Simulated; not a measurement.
# Twisted 2H-WTe2 bilayer, 38.21° (42 atoms): taking the cell apart, part 2 of 3

Aim: the interaction energy between the two parts of twisted 2H-WTe2 bilayer, 38.21° (42 atoms) and its distance dependence.

Kohn-Sham DFT, PBE+D4, PAW (set soft_2, large core), plane waves.

The cell: 14 W and 28 Te. The levels lack spin–orbit coupling.

So far. Step 2 (Single point at the start): The r.m.s. force at the start is 0.20 eV/Å. Step 3 (Relaxation): The relaxation converged after 3 steps, 0.130 eV below its start, with a largest force component of 0.025 eV/Å.

## Step 4: Single point at the relaxed geometry

The electronic structure is read at the final geometry, in a run of its own.

File input.yaml:

```yaml
crystal:
  lattice:
    - [9.313, 0.0, 0.0]
    - [-4.6565, 8.06529, 0.0]
    - [0.0, 0.0, 24.91]
  atoms:
    - { symbol: W, position: [0.18999, 0.23682, 0.35421] }
    - { symbol: Te, position: [0.23724, 0.04575, 0.42742] }
    - { symbol: Te, position: [0.23751, 0.04675, 0.28115] }
    - { symbol: W, position: [0.33308, 0.6667, 0.3546] }
    - { symbol: Te, position: [0.37926, 0.4743, 0.42736] }
    - { symbol: Te, position: [0.37963, 0.47583, 0.28134] }
    [... 30 atom lines left out ...]
    - { symbol: W, position: [0.76317, 0.80937, 0.64578] }
    - { symbol: Te, position: [0.80928, 0.04682, 0.71895] }
    - { symbol: Te, position: [0.80843, 0.04583, 0.57256] }
    - { symbol: W, position: [0.90693, 0.52492, 0.64592] }
    - { symbol: Te, position: [0.95326, 0.76215, 0.71896] }
    - { symbol: Te, position: [0.95443, 0.76236, 0.57263] }
kpoints:
  mp_grid: { grid: [3, 3, 1] }
hamiltonian:
  xc: pbe
  dispersion: d4
  pseudopotentials: { kind: paw, core: large }
scf:
  occupations: { method: fermi_dirac, width: 0.05 }
output:
  forces: true
  populations: true
  dos:
    method: { smearing: { sigma: 0.08 } }
    de: 0.1
    projected:
      site_lists:
        Te: [Te]
        W: [W]
        layer_1: [0, 1, 2, 3, 4, 5, 6, 7, 8, 9, 10, 11, 12, 13, 14, 15, 16, 17, 18, 19, 20]
        layer_2: [21, 22, 23, 24, 25, 26, 27, 28, 29, 30, 31, 32, 33, 34, 35, 36, 37, 38, 39, 40, 41]
  eigenvalues: true
  write_density: true
  write_potential: true
  volumetric_format: npy
```

Run with:

```bash
$ dft run input.yaml --threads 8 --pin off --max-ram 31232MiB --backend cpu --events-out ev --progress --plain --runs-dir out
```

Numbers of over 12 decimals in the logs are rounded to 6 here.

Log:

```text
[...]
Crystal: 42 atoms, lattice volume = 1871.041 Å³
Basis set: ecut = 420 eV, 36599 PW (Γ), exchange–correlation on 128×128×360 points (8 copies of the dense FFT grid, shifted against one another)
Bands: 224, of which v1, the nominal top of the filled ones, is band 182 counted from 1 (181 counted from 0)
Symmetry: 1 space group operations
[...]
k-points: 5 of 9 (time reversal used)
[...]
SCF iter   1: F=—  HF=-283876.680358 eV  |F-HF|=—  |Δ(HF+E_count)|=         —  Δρ=2.17e-2  dr2=2.97e1  ethr=3.10e-3  ⟨swp⟩=8.0  Hψ=4883  notcnv=0  defer=3
[...]
SCF iter  15: F=-283871.314640 eV  HF=-283871.314640 eV  |F-HF|=5.30e-9  |Δ(HF+E_count)|=   2.80e-8  Δρ=3.98e-7  dr2=8.47e-9  ethr=2.75e-11  ⟨swp⟩=8.2  Hψ=7942  notcnv=0
SCF 1 converged in 15 iterations: F = -283871.314640 eV  dr2 = 8.47e-9
[...]
WARN: The output density's exchange-correlation potential varies sharply where the density is thin. Do not read a vacuum level from v_tot or v_xc, or from such a field of the output density. On a cell that repeats whose density bears no net charge and no dipole along the vacuum's axis use v_es (v_loc + v_h of the components); [...]
SCF converged after 15 iterations
Free energy (F): -283871.314640 eV
[...]
Internal energy: -283871.314625 eV  (E = F + TS)
E sigma→0 (E₀):  -283871.314633 eV
Entropy (-TS):   -0.000014 eV (-0.000 meV/atom)
Fermi energy:    4.348729 eV
[...]
--- Forces (eV/Å), atoms counted from 1 ---
  atom   1  W      0.01190434    -0.00158680     0.00515585
  atom   2  Te     0.00083068     0.00510272     0.01162613
  atom   3  Te    -0.00015312     0.00152523    -0.00789879
  atom   4  W      0.00470107    -0.00131696     0.00414566
  atom   5  Te    -0.00154203     0.00052346     0.00938263
  atom   6  Te     0.00708453     0.00237531    -0.00137807
  atom   7  W     -0.00620950     0.00493788     0.00049139
  atom   8  Te    -0.00983617     0.00745424     0.00413426
  atom   9  Te    -0.00276017     0.00121942     0.00244978
  atom  10  W     -0.00402855     0.01415224     0.00305559
  atom  11  Te     0.00072429     0.00212734     0.01047775
  atom  12  Te     0.00462238     0.00036975    -0.01064769
  atom  13  W     -0.00662723     0.00263569     0.00023007
  atom  14  Te     0.01031040    -0.01104219     0.00989699
[...]
atom  41  Te     0.00115074     0.00598603    -0.00087551
  atom  42  Te    -0.00908017     0.00107958    -0.02160567
  max |Σ_I F_I| component: 9.33e-7 eV/Å
--- Band table (eV; the first three rows and the last of 5) ---
[...]
--- Löwdin populations: 42 sites ---
  site symbol       q [e]
     0      W     13.8828
     1     Te      5.9471
     2     Te      5.9411
[...]
41     Te      5.9465
  spilling = 0.008934 (of n_electrons = 364.000000)
```

It took 2.1 min on 8 threads of Arm Neoverse V1, shared host; peak memory 8.1 GiB.

The program notes that the exchange-correlation potential is rough where the density is thin.

Read from the output:

| Property | Result |
| --- | --- |
| free energy | -283871.3146 eV |
| free energy per atom | -6758.8408 eV/atom |
| SCF cycles | 15 |
| r.m.s. force component | 0.00734 eV/Å |
| longest force | 0.02664 eV/Å |
| Fermi energy | 4.349 eV |
| gap (highest filled to lowest empty level) | 1.149 eV |
| potential in mid-vacuum, over the Fermi level | 4.104 eV |
| potential 4.5 Å over the upper face | 4.104 eV |
| potential 4.5 Å under the lower face | 4.104 eV |
| spilling of the projection | 0.008934 |

Löwdin charges by element (they lack the spilled electrons, 0.077 e an atom on average):

```
element  coordination  atoms  mean charge (e)  spread   least    most
     Te           all     28           0.0568  0.0031  0.0529  0.0609
      W           all     14            0.119  0.0014   0.117   0.121
```

By region:

```
 region  atoms  mean length of the force (eV/Å)
layer 1     21                            0.011
layer 2     21                            0.012
```

Density of states as counts of states in windows of 1 eV (from the Fermi level), total and the larger projections:

```
from (eV)  to (eV)  total  Te p  layer 2  layer 1   W d  Te s
      -18      -14    0.0   0.0      0.0      0.0   0.0   0.0
      -14      -13    5.1   0.2      2.6      2.6   0.0   3.3
      -13      -12   16.1   1.1      8.1      8.1   0.5  12.8
      -12      -11   33.4   1.3     16.7     16.7   3.4  27.8
      -11      -10    1.3   0.0      0.7      0.7   0.2   1.1
      -10       -7    0.0   0.0      0.0      0.0   0.0   0.0
       -7       -6    9.8   6.6      4.8      4.8   1.3   0.4
       -6       -5   29.8  19.6     14.8     14.8   6.9   1.2
       -5       -4   30.0  18.9     14.8     14.8   7.4   1.9
       -4       -3   33.8  20.9     16.7     16.7  11.3   0.7
       -3       -2   41.2  23.1     20.2     20.2  16.0   1.0
       -2       -1   43.1  20.0     21.0     21.0  21.0   0.6
       -1        0    8.4   2.4      4.1      4.1   5.4   0.1
        0        1   12.5   3.2      6.0      6.0   8.1   0.2
```

The curve was stored every 0.10 eV, coarse against its broadening of 0.08 eV, so these counts are rough.

The stored curve holds about 252 of the 364 electrons; the rest, give or take the few that broadening carries across the Fermi level, lie in deeper levels below its range.

The levels nearest the highest filled one (over half full), pooled over k-points and spins:

```
level less the highest filled one (eV)  occupation
                                -0.235           2
                                -0.234           2
                                -0.234           2
                                -0.171           2
                               -0.0108           2
                                     0           2
                                  1.15           0
                                  1.15           0
                                  1.23           0
                                  1.25           0
                                  1.25           0
                                  1.25           0
```

Planar average of the electrostatic potential energy along the normal, with the Fermi level as zero, after a running mean with a triangular window 4 Å wide at its base:

```
height (Å)  potential energy (eV)
       0.0                   4.10
       0.7                   4.10
       1.4                   4.10
       2.1                   4.10
       2.8                   4.10
       3.6                   4.06
       4.3                   3.78
       5.0                   2.56
       5.7                   0.04
       6.4                  -3.22
       7.1                  -6.24
       7.7                  -8.27
       8.4                  -9.33
       9.1                  -9.40
      10.0                  -8.15
      10.7                  -6.02
      11.3                  -3.10
      12.0                  -0.72
      12.7                  -0.47
      13.4                  -2.52
      14.1                  -5.46
      14.8                  -7.82
      15.6                  -9.26
      16.3                  -9.45
      17.0                  -8.53
      17.7                  -6.75
      18.4                  -3.88
      19.1                  -0.59
      19.8                   2.15
      20.5                   3.64
      21.2                   4.03
      22.0                   4.10
      22.7                   4.10
      23.4                   4.10
      24.1                   4.10
      24.8                   4.10
```

Valence density in the ca plane at fractional y = 0.046, with atoms of Te within 0.2 Å of it. It is the smooth field of the valence electrons, not physical close to the nuclei.

Ten steps, logarithmic in the rise over the least value, from '0' (0.0 e/Å³) to '9' (5.1 e/Å³), each cell a mean:
```
00000000000112333333333333221001122333333333
00000000000123344333333343321111234444333334
00000000000123444445544444332112454444433345
00000000000123444457765444321123453345433344
00000000000112334467865443321123543334433344
00000000000012233456654333211113454445433445
00000000000012233334443332211112344555444445
00000000000112333333333333321111234444577654
00000000000123343333333344322100122335799864
00000000000123444433333444432100112335899964
00000000000123444445554444321101123345799864
00000000000112334568875443321001233444567654
00000000000012234589996433211001234444444444
00000000000011233589996432211001234443333333
00000000000122344468875443321101233333333333
00000000001234445545554554432111122333334333
00000000001345445543344544543211122333456543
00000000001354334543334433454211123334577654
00000000001354334443334433454211233444677654
00000000001345444543334544453211234444566544
00000000001234444433334444432111234444444444
00000000000122333333333333321101223333333333
00000000000011222222222222211000122222222222
00000000000011222222222222211000112222222222
```
Columns run along c (16.0 Å, from fractional 0.07 to 0.71 of the cell), rows up along a (9.3 Å). Atoms in or near the plane, at fractional coordinates: Te at (0.43, 0.24), Te at (0.28, 0.24), Te at (0.57, 0.81).

Electrostatic potential energy in the ca plane at fractional y = 0.046, with atoms of Te within 0.2 Å of it. With pseudopotentials it is smooth inside the atoms' cores, unlike the true potential.

Ten even steps from '0' (-26 eV) to '9' (8 eV), each cell a mean:
```
99999999999999999988899999998889999999888999
99999999999999999887788888888778999998656789
99999999999999999877777645777778999985101378
99999999999999999877776201577778999972031058
99999999999999999988875100478889999961152048
99999999999999999999886312588999999972010168
99999999999999999999988766789999999986312577
99999999999999999988889888888888999998777763
99999999999999999877789999987778999999998730
99999999999999999876788888887678999999998720
99999999999999999877777545677778999999988730
99999999999999999988874000378889999998877763
99999999999999999999871000068999999998767787
99999999999999999999872000068999999998767889
99999999999999999988875100478888999998878899
99999999999999999754467655775446899999988888
99999999999999998400026888740002799999999875
99999999999999996114205898611420589999888861
99999999999999996114205898611420589998877751
99999999999999997300027898730002699998777764
99999999999999998743468898874346899998777887
99999999999999999888889999988888999999888899
99999999999999999999999999999999999999999999
99999999999999999999999999999999999999999999
```
Columns run along c (16.0 Å, from fractional 0.00 to 0.64 of the cell; values clipped at the 3rd and 97th percentile), rows up along a (9.3 Å). Atoms in or near the plane, at fractional coordinates: Te at (0.43, 0.24), Te at (0.28, 0.24), Te at (0.57, 0.81).

Filled and empty levels are parted by 1.15 eV (on the run's k-points); a semilocal functional tends to put such gaps too low. Mean Löwdin charges: Te +0.06, W +0.12 e (they miss 0.89 % of the electrons, so they add up to more than the cell's charge). Charges this small depend on the projection, at times even in sign. The largest share in the top eV of filled states is W d (57 % of the projected weight), and in the lowest eV of empty states W d (70 % of the projected weight). The potential stands 4.67 eV above the highest filled level over the upper face and 4.67 eV under the lower one, a reading of the ionisation potential at this level.

## Step 5: The lower part alone

The lower part (layer 1) is solved alone, atoms held, in the same cell.

File input.yaml:

```yaml
crystal:
  lattice:
    - [9.313, 0.0, 0.0]
    - [-4.6565, 8.06529, 0.0]
    - [0.0, 0.0, 24.91]
  atoms:
    - { symbol: W, position: [0.18999, 0.23682, 0.35421] }
    - { symbol: Te, position: [0.23724, 0.04575, 0.42742] }
    - { symbol: Te, position: [0.23751, 0.04675, 0.28115] }
    - { symbol: W, position: [0.33308, 0.6667, 0.3546] }
    - { symbol: Te, position: [0.37926, 0.4743, 0.42736] }
    - { symbol: Te, position: [0.37963, 0.47583, 0.28134] }
    [... 9 atom lines left out ...]
    - { symbol: W, position: [0.90636, 0.38161, 0.35416] }
    - { symbol: Te, position: [0.95391, 0.1918, 0.42745] }
    - { symbol: Te, position: [0.95287, 0.19097, 0.28103] }
    - { symbol: W, position: [0.04592, 0.80945, 0.35423] }
    - { symbol: Te, position: [0.09452, 0.62051, 0.42738] }
    - { symbol: Te, position: [0.09564, 0.62009, 0.28137] }
kpoints:
  mp_grid: { grid: [3, 3, 1] }
hamiltonian:
  xc: pbe
  dispersion: d4
  pseudopotentials: { kind: paw, core: large }
scf:
  occupations: { method: fermi_dirac, width: 0.05 }
output:
  forces: true
  eigenvalues: true
  write_density: true
  write_potential: true
  volumetric_format: npy
```

Log:

```text
[...]
Crystal: 21 atoms, lattice volume = 1871.041 Å³
Basis set: ecut = 420 eV, 36599 PW (Γ), exchange–correlation on 128×128×360 points (8 copies of the dense FFT grid, shifted against one another)
Bands: 112, of which v1, the nominal top of the filled ones, is band 91 counted from 1 (90 counted from 0)
Symmetry: 1 space group operations
[...]
k-points: 5 of 9 (time reversal used)
[...]
SCF iter   1: F=—  HF=-141937.492587 eV  |F-HF|=—  |Δ(HF+E_count)|=         —  Δρ=1.55e-2  dr2=1.54e1  ethr=3.10e-3  ⟨swp⟩=8.2  Hψ=2564  notcnv=0
[...]
SCF iter  12: F=—  HF=-141934.706503 eV  |F-HF|=—  |Δ(HF+E_count)|=   1.55e-7  Δρ=1.86e-6  dr2=2.76e-7  ethr=1.46e-9  ⟨swp⟩=2.0  Hψ=673  notcnv=0  defer=43
SCF iter  13: F=-141934.706503 eV  HF=-141934.706503 eV  |F-HF|=2.61e-8  |Δ(HF+E_count)|=   9.58e-9  Δρ=9.53e-7  dr2=4.50e-8  ethr=5.49e-11  ⟨swp⟩=21.4  Hψ=5073  notcnv=0
SCF 1 converged in 13 iterations: F = -141934.706503 eV  dr2 = 4.50e-8
[...]
SCF converged after 13 iterations
Free energy (F): -141934.706503 eV
[...]
Internal energy: -141934.706497 eV  (E = F + TS)
E sigma→0 (E₀):  -141934.706500 eV
Entropy (-TS):   -0.000006 eV (-0.000 meV/atom)
Fermi energy:    0.133906 eV
[...]
Σ components = -141934.706503   (vs F -141934.706503, Δ=0.00e0)
--- Forces (eV/Å), atoms counted from 1 ---
  atom   1  W     -0.00177185     0.00873446     0.01136120
  atom   2  Te    -0.00706788     0.07363784    -0.03903916
  atom   3  Te    -0.00114102     0.00083073    -0.00723063
  atom   4  W      0.00478347    -0.00123602    -0.02372028
[...]
atom  21  Te    -0.00137635    -0.01111868    -0.00589627
  max |Σ_I F_I| component: 3.91e-6 eV/Å
--- Band table (eV; the first three rows and the last of 5) ---
[...]
```

Elapsed: 32 s, on 8 threads; peak memory 4.6 GiB.

## Step 6: The upper part alone

The upper part (layer 2) is solved alone in the same way.

input.yaml, the sections that differ from step 5:

```yaml
crystal:
  lattice:
    - [9.313, 0.0, 0.0]
    - [-4.6565, 8.06529, 0.0]
    - [0.0, 0.0, 24.91]
  atoms:
    - { symbol: W, position: [0.61871, 0.09348, 0.64588] }
    - { symbol: Te, position: [0.66686, 0.33334, 0.71852] }
    - { symbol: Te, position: [0.66712, 0.33337, 0.57398] }
    - { symbol: W, position: [0.47535, 0.38164, 0.64587] }
    - { symbol: Te, position: [0.5243, 0.61988, 0.71868] }
    - { symbol: Te, position: [0.52583, 0.62042, 0.57261] }
    [... 9 atom lines left out ...]
    - { symbol: W, position: [0.76317, 0.80937, 0.64578] }
    - { symbol: Te, position: [0.80928, 0.04682, 0.71895] }
    - { symbol: Te, position: [0.80843, 0.04583, 0.57256] }
    - { symbol: W, position: [0.90693, 0.52492, 0.64592] }
    - { symbol: Te, position: [0.95326, 0.76215, 0.71896] }
    - { symbol: Te, position: [0.95443, 0.76236, 0.57263] }
# kpoints, hamiltonian, scf, output: as in step 5
```

Log:

```text
[...]
Crystal: 21 atoms, lattice volume = 1871.041 Å³
Basis set: ecut = 420 eV, 36599 PW (Γ), exchange–correlation on 128×128×360 points (8 copies of the dense FFT grid, shifted against one another)
Bands: 112, of which v1, the nominal top of the filled ones, is band 91 counted from 1 (90 counted from 0)
Symmetry: 1 space group operations
[...]
k-points: 5 of 9 (time reversal used)
[...]
SCF iter   1: F=—  HF=-141937.493249 eV  |F-HF|=—  |Δ(HF+E_count)|=         —  Δρ=1.55e-2  dr2=1.54e1  ethr=3.10e-3  ⟨swp⟩=8.2  Hψ=2566  notcnv=0
[...]
SCF iter  11: F=—  HF=-141934.706854 eV  |F-HF|=—  |Δ(HF+E_count)|=   2.10e-6  Δρ=3.73e-6  dr2=1.02e-6  ethr=1.34e-8  ⟨swp⟩=2.0  Hψ=652  notcnv=0  defer=43
SCF iter  12: F=-141934.706855 eV  HF=-141934.706855 eV  |F-HF|=8.53e-9  |Δ(HF+E_count)|=   8.06e-8  Δρ=1.64e-6  dr2=8.32e-8  ethr=5.49e-11  ⟨swp⟩=20.2  Hψ=5614  notcnv=0
SCF 1 converged in 12 iterations: F = -141934.706855 eV  dr2 = 8.32e-8
[...]
SCF converged after 12 iterations
Free energy (F): -141934.706855 eV
[...]
Internal energy: -141934.706849 eV  (E = F + TS)
E sigma→0 (E₀):  -141934.706852 eV
Entropy (-TS):   -0.000006 eV (-0.000 meV/atom)
Fermi energy:    0.133925 eV
[...]
Σ components = -141934.706855   (vs F -141934.706855, Δ=0.00e0)
--- Forces (eV/Å), atoms counted from 1 ---
  atom   1  W      0.00072785     0.01883658     0.02073867
  atom   2  Te     0.00568824    -0.00211920    -0.01420020
  atom   3  Te    -0.00896504     0.00099444    -0.17366088
  atom   4  W      0.00990397    -0.00498665    -0.00370039
[...]
atom  21  Te    -0.07052640    -0.02630269     0.03111435
  max |Σ_I F_I| component: 3.65e-5 eV/Å
--- Band table (eV; the first three rows and the last of 5) ---
[...]
```

Run time: 32 s. Hardware: 8 threads; peak memory 4.6 GiB; 4.1 min of CPU time.

The whole (-283871.315 eV) less the lower (-141934.707 eV) and the upper part (-141934.707 eV) leaves -1.901 eV.

(Part 2 of 3 ends here.)

[Logs are printed without paths, hosts, clocks, repeated set-up lines and the standing remarks that a program may print on its own settings, such as how far it seeks lower states.]

[Hosts, paths, dates, database ids (printed as entryN), source tags and the programs' standing remarks are cut or masked in the printed files.]
